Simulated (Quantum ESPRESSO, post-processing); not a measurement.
# 1T-ZrSSe, 2 layers, AA stacking: a series in the field along the normal, part 4 of 4

Wanted: a table for 1T-ZrSSe, 2 layers, AA stacking against the field along the normal, and what can be fitted to it.

Quantum ESPRESSO 7.5; plane-wave DFT, PBE, GBRV ultrasoft pseudopotentials.

So far. Step 2 (Relaxing cell and ions of the reference):  The last row is no step: it is a fresh SCF in the final cell with a new plane-wave basis, +0 meV from the row before. Step 5 (Band structure, 0 V/Å): Along this path the valence top lies at Γ and the conduction bottom at M.

## 7. Ground state, 0.4 V/Å

File m9.scf.in:

```
&control
  prefix = 'm9.scf'
  outdir = './out'
  pseudo_dir = './pseudo'
  calculation = 'scf'
  tprnfor = .true.
  tefield = .true.
  dipfield = .true.
/
&system
  ibrav = 0
  nat = 6
  ntyp = 3
  ecutwfc = 40
  ecutrho = 200
  occupations = 'smearing'
  smearing = 'fd'
  degauss = 0.002
  edir = 3
  emaxpos = 0.97
  eopreg = 0.04
  eamp = 0.00777876
  nbnd = 30
/
&electrons
  conv_thr = 1e-09
  mixing_beta = 0.4
  electron_maxstep = 120
  mixing_mode = 'plain'
  startingpot = 'file'
/
ATOMIC_SPECIES
  Se  78.9710  se_pbe_v1.uspp.F.UPF
  Zr  91.2240  zr_pbe_v1.uspp.F.UPF
  S   32.0600  s_pbe_v1.4.uspp.F.UPF
CELL_PARAMETERS angstrom
  3.69536516100000 0.00000000000000 0.00000000000000
  -1.84768258000000 3.20028010600000 0.00000000000000
  0.00000000000000 0.00000000000000 26.80451556000000
ATOMIC_POSITIONS crystal
  Se  0.666666666700 0.333333333300 0.332384497300
  Zr  0.000000000000 0.000000000000 0.393953683500
  S   0.333333333300 0.666666666700 0.446244078400
  Se  0.666666666700 0.333333333300 0.553825962100
  Zr  0.000000000000 0.000000000000 0.615228410100
  S   0.333333333300 0.666666666700 0.667582101300
K_POINTS automatic
  12 12 1 0 0 0
```

The run is started by

```bash
$ cp -r out/m0.scf.save out/m9.scf.save
$ OMP_NUM_THREADS=1 mpirun -n 4 pw.x -nk 4 -in m9.scf.in > m9.scf.out
```

What it wrote:

```text
[banner, memory and clock lines left out]
Program PWSCF v.7.5 starts
[...]
number of electrons       =        48.00
     number of Kohn-Sham states=           30
     kinetic-energy cutoff     =      40.0000  Ry
     charge density cutoff     =     200.0000  Ry
[...]
number of k points=    74  Fermi-Dirac smearing, width (Ry)=  0.0020
[...]
Dense  grid:   102265 G-vectors     FFT dimensions: (  32,  32, 240)
[...]
The initial density is read from file :
[...]
negative rho (up, down):  1.234E-01 0.000E+00
[...]
Starting wfcs are   42 randomized atomic wfcs
[...]
negative rho (up, down):  1.227E-01 0.000E+00
[...]
estimated scf accuracy    <       3.37486963 Ry
[...]
negative rho (up, down):  1.221E-01 0.000E+00
[...]
estimated scf accuracy    <    1003.60011257 Ry
[...]
negative rho (up, down):  1.222E-01 0.000E+00
[...]
estimated scf accuracy    <       2.76644027 Ry
[...]
negative rho (up, down):  1.224E-01 0.000E+00
[...]
estimated scf accuracy    <       0.09550425 Ry
[...]
negative rho (up, down):  1.226E-01 0.000E+00
[...]
estimated scf accuracy    <       0.03238513 Ry
[...]
negative rho (up, down):  1.227E-01 0.000E+00
[...]
estimated scf accuracy    <       0.02135955 Ry
[...]
negative rho (up, down):  1.229E-01 0.000E+00
[...]
estimated scf accuracy    <       0.01552656 Ry
[...]
negative rho (up, down):  1.229E-01 0.000E+00
[...]
estimated scf accuracy    <       0.00954773 Ry
[...]
negative rho (up, down):  1.230E-01 0.000E+00
[...]
estimated scf accuracy    <       0.00747101 Ry
[...]
negative rho (up, down):  1.232E-01 0.000E+00
[...]
estimated scf accuracy    <       0.00457578 Ry
[...]
negative rho (up, down):  1.233E-01 0.000E+00
[...]
estimated scf accuracy    <       0.00098647 Ry
[...]
negative rho (up, down):  1.234E-01 0.000E+00
[...]
estimated scf accuracy    <       0.00101281 Ry
[...]
negative rho (up, down):  1.236E-01 0.000E+00
[...]
estimated scf accuracy    <       0.00041308 Ry
[...]
negative rho (up, down):  1.235E-01 0.000E+00
[...]
estimated scf accuracy    <       0.00006372 Ry
[...]
negative rho (up, down):  1.234E-01 0.000E+00
[...]
estimated scf accuracy    <       0.00000162 Ry
[...]
negative rho (up, down):  1.234E-01 0.000E+00
[...]
estimated scf accuracy    <       0.00000121 Ry
[...]
negative rho (up, down):  1.234E-01 0.000E+00
[...]
estimated scf accuracy    <       0.00000094 Ry
[...]
negative rho (up, down):  1.234E-01 0.000E+00
[...]
estimated scf accuracy    <       0.00000003 Ry
[...]
negative rho (up, down):  1.234E-01 0.000E+00
[...]
estimated scf accuracy    <          3.3E-09 Ry
[...]
negative rho (up, down):  1.234E-01 0.000E+00
[...]
estimated scf accuracy    <          1.0E-09 Ry
[...]
negative rho (up, down):  1.234E-01 0.000E+00
[...]
Computed dipole along edir(3) :
        Dipole                0.5038 Ry au,          1.2805 Debye
        Dipole field          0.0030 Ry au,
        E field amplitude [Ha a.u.]:  7.7788E-03
        Potential amp.        0.4687 Ry
        Total length         48.6271 bohr
[...]
the Fermi energy is     0.5360 ev
!    total energy              =    -334.35084517 Ry
     estimated scf accuracy    <          9.3E-11 Ry
     smearing contrib. (-TS)   =      -0.00000254 Ry
     internal energy E=F+TS    =    -334.35084263 Ry
[...]
one-electron contribution =   -2075.17503111 Ry
     hartree contribution      =    1041.57345200 Ry
     xc contribution           =    -111.92765465 Ry
     ewald contribution        =     811.18473790 Ry
     electric field correction =      -0.00634677 Ry
     convergence has been achieved in  21 iterations
     negative rho (up, down):  1.234E-01 0.000E+00
[...]
Total force =     0.010296     Total SCF correction =     0.000039
[...]
```

Wall time 4 min (4 MPI ranks of Arm Neoverse V2, shared host); peak memory 1 GiB; 16 min of CPU time.

Numbers from this step:

* free energy: -4549.0750 eV
* Fermi energy: 0.536 eV
* dipole along the normal: 0.2666 e·Å
* valence top, on the run's zero: 0.3789 eV
* conduction bottom, on the run's zero: 0.7129 eV
* gap by band count: 0.3339 eV

## 8. SCF with pw.x, -0.4 V/Å

m10.scf.in, as its differences from the input of step 7:

```diff
@@ -1,3 +1,3 @@
 &control
-  prefix = 'm9.scf'
+  prefix = 'm10.scf'
   outdir = './out'
@@ -21,3 +21,3 @@
   eopreg = 0.04
-  eamp = 0.00777876
+  eamp = -0.00777876
   nbnd = 30
```

The run is started by

```bash
$ cp -r out/m0.scf.save out/m10.scf.save
$ OMP_NUM_THREADS=1 mpirun -n 4 pw.x -nk 4 -in m10.scf.in > m10.scf.out
```

What it wrote:

```text
[banner, memory and clock lines left out]
Program PWSCF v.7.5 starts
[...]
number of electrons       =        48.00
     number of Kohn-Sham states=           30
     kinetic-energy cutoff     =      40.0000  Ry
     charge density cutoff     =     200.0000  Ry
[...]
number of k points=    74  Fermi-Dirac smearing, width (Ry)=  0.0020
[...]
Dense  grid:   102265 G-vectors     FFT dimensions: (  32,  32, 240)
[...]
The initial density is read from file :
[...]
negative rho (up, down):  1.234E-01 0.000E+00
[...]
Starting wfcs are   42 randomized atomic wfcs
[...]
negative rho (up, down):  1.223E-01 0.000E+00
[...]
estimated scf accuracy    <      10.37635135 Ry
[...]
negative rho (up, down):  1.205E-01 0.000E+00
[...]
estimated scf accuracy    <    2909.56100685 Ry
[...]
negative rho (up, down):  1.206E-01 0.000E+00
[...]
estimated scf accuracy    <     155.28476916 Ry
[...]
negative rho (up, down):  1.212E-01 0.000E+00
[...]
estimated scf accuracy    <       0.58638324 Ry
[...]
negative rho (up, down):  1.215E-01 0.000E+00
[...]
estimated scf accuracy    <       0.13301767 Ry
[...]
negative rho (up, down):  1.219E-01 0.000E+00
[...]
estimated scf accuracy    <       0.05906155 Ry
[...]
negative rho (up, down):  1.224E-01 0.000E+00
[...]
estimated scf accuracy    <       0.02957352 Ry
[...]
negative rho (up, down):  1.226E-01 0.000E+00
[...]
estimated scf accuracy    <       0.01601537 Ry
[...]
negative rho (up, down):  1.228E-01 0.000E+00
[...]
estimated scf accuracy    <       0.01318715 Ry
[...]
negative rho (up, down):  1.232E-01 0.000E+00
[...]
estimated scf accuracy    <       0.00982827 Ry
[...]
negative rho (up, down):  1.235E-01 0.000E+00
[...]
estimated scf accuracy    <       0.00752547 Ry
[...]
negative rho (up, down):  1.236E-01 0.000E+00
[...]
estimated scf accuracy    <       0.00497416 Ry
[...]
negative rho (up, down):  1.236E-01 0.000E+00
[...]
estimated scf accuracy    <       0.01628835 Ry
[...]
negative rho (up, down):  1.235E-01 0.000E+00
[...]
estimated scf accuracy    <       0.00024741 Ry
[...]
negative rho (up, down):  1.234E-01 0.000E+00
[...]
estimated scf accuracy    <       0.00004673 Ry
[...]
negative rho (up, down):  1.234E-01 0.000E+00
[...]
estimated scf accuracy    <       0.00002118 Ry
[...]
negative rho (up, down):  1.234E-01 0.000E+00
[...]
estimated scf accuracy    <       0.00000059 Ry
[...]
negative rho (up, down):  1.234E-01 0.000E+00
[...]
estimated scf accuracy    <       0.00000126 Ry
[...]
negative rho (up, down):  1.234E-01 0.000E+00
[...]
estimated scf accuracy    <       0.00000001 Ry
[...]
negative rho (up, down):  1.234E-01 0.000E+00
[...]
estimated scf accuracy    <       0.00000005 Ry
[...]
negative rho (up, down):  1.234E-01 0.000E+00
[...]
estimated scf accuracy    <          4.3E-09 Ry
[...]
negative rho (up, down):  1.234E-01 0.000E+00
[...]
Computed dipole along edir(3) :
        Dipole               -0.4953 Ry au,         -1.2588 Debye
        Dipole field         -0.0029 Ry au,
        E field amplitude [Ha a.u.]: -7.7788E-03
        Potential amp.       -0.4736 Ry
        Total length         48.6271 bohr
[...]
the Fermi energy is     0.4437 ev
!    total energy              =    -334.35070954 Ry
     estimated scf accuracy    <          7.8E-10 Ry
     smearing contrib. (-TS)   =      -0.00001062 Ry
     internal energy E=F+TS    =    -334.35069892 Ry
[...]
one-electron contribution =   -2075.39175043 Ry
     hartree contribution      =    1041.79118530 Ry
     xc contribution           =    -111.92860747 Ry
     ewald contribution        =     811.18473790 Ry
     electric field correction =      -0.00626423 Ry
     convergence has been achieved in  22 iterations
     negative rho (up, down):  1.234E-01 0.000E+00
[...]
Total force =     0.011118     Total SCF correction =     0.000137
[...]
```

Elapsed: 4.8 min, on 4 MPI ranks; peak memory 1 GiB; 19 min of CPU time.

Read from the output:

```
free energy                          : -4549.0731 eV
energy at zero smearing              : -4549.0731 eV
Fermi energy                         : 0.4437 eV
dipole along the normal              : -0.2621 e·Å
valence top, on the run's zero       : 0.3332 eV
conduction bottom, on the run's zero : 0.5730 eV
gap by band count                    : 0.2397 eV
```

## 9. The series side by side

The series in one table, energies over the lowest:

| the field along the normal | dipole (e Å) | gap along the path (eV) | upper vacuum line at the top atoms, over the zero (eV) | lower vacuum line at the bottom atoms, over the zero (eV) | energy (eV) |
| --- | --- | --- | --- | --- | --- |
| -0.4 V/Å | -0.2621 | 0.2402 | 5.799 | 5.383 | 0.0018 |
| -0.3 V/Å | -0.1957 | 0.3209 | 5.784 | 5.485 | 0.0247 |
| -0.2 V/Å | -0.1296 | 0.4032 | 5.773 | 5.587 | 0.0410 |
| -0.1 V/Å | -0.06367 | 0.4794 | 5.762 | 5.686 | 0.0507 |
| -0.05 V/Å | -0.03077 | 0.5114 | 5.754 | 5.732 | 0.0530 |
| 0 V/Å | 0.002269 | 0.5326 | 5.741 | 5.776 | 0.0537 |
| 0.05 V/Å | 0.03527 | 0.5387 | 5.722 | 5.813 | 0.0528 |
| 0.1 V/Å | 0.06831 | 0.528 | 5.694 | 5.841 | 0.0502 |
| 0.2 V/Å | 0.1342 | 0.4745 | 5.622 | 5.879 | 0.0401 |
| 0.3 V/Å | 0.2003 | 0.4061 | 5.541 | 5.911 | 0.0233 |
| 0.4 V/Å | 0.2666 | 0.3338 | 5.458 | 5.943 | 0.0000 |

## 10. A check by hand

4πα/A = 180.95 × 0.6600 e Å²/V / 11.826 Å² = 10.10 Å.

In linear response the energy changes by −(p₀ + p)E/2: at 0.2 V/Å, −(0.0023 + 0.1342) × 0.2/2 = -0.0136 eV; the runs give -0.0136 eV.

## 11. Summary of results

```yaml
4pi_alpha_a_from_the_weak_fields: 10.10 Å
gap_along_the_path_at_minus_0p4_v_a_and_at_0p4_v_a: 0.24, 0.33 eV
upper_vacuum_line_at_the_top_atoms_over_the_zero_at_minus_0p4_v_a_and_at_0p4_v_a: 5.80, 5.46 eV
lower_vacuum_line_at_the_bottom_atoms_over_the_zero_at_minus_0p4_v_a_and_at_0p4_v_a: 5.38, 5.94 eV
```

What this shows: The series holds 11 members; 4πα/A from the weak fields: 10.10 Å (PBE, GBRV ultrasoft). The strongest fields leave the weak-field line by 0.1 % of the induced dipole. From -0.4 V/Å to 0.4 V/Å the gap along the path goes from 0.24 to 0.33 eV by way of 0.54 at 0.05 V/Å. From -0.4 V/Å to 0.4 V/Å the upper vacuum line at the top atoms, over the zero falls from 5.80 to 5.46 eV. From -0.4 V/Å to 0.4 V/Å the lower vacuum line at the bottom atoms, over the zero rises from 5.38 to 5.94 eV. Ions are held; semilocal gaps are too small; in strong fields empty levels can belong to the vacuum; one stacking.

[Logs are printed without paths, hosts, clocks, repeated set-up lines and the standing remarks that a program may print on its own settings, such as how far it seeks lower states.]

[Hosts, paths, dates, database ids (printed as entryN), source tags and the programs' standing remarks are cut or masked in the printed files.]

[Maps of the electrostatic potential energy from the unnamed code leave out the sawtooth potential of an applied field or a dipole correction, so their vacuum need not be flat; planar profiles and work functions include it.]
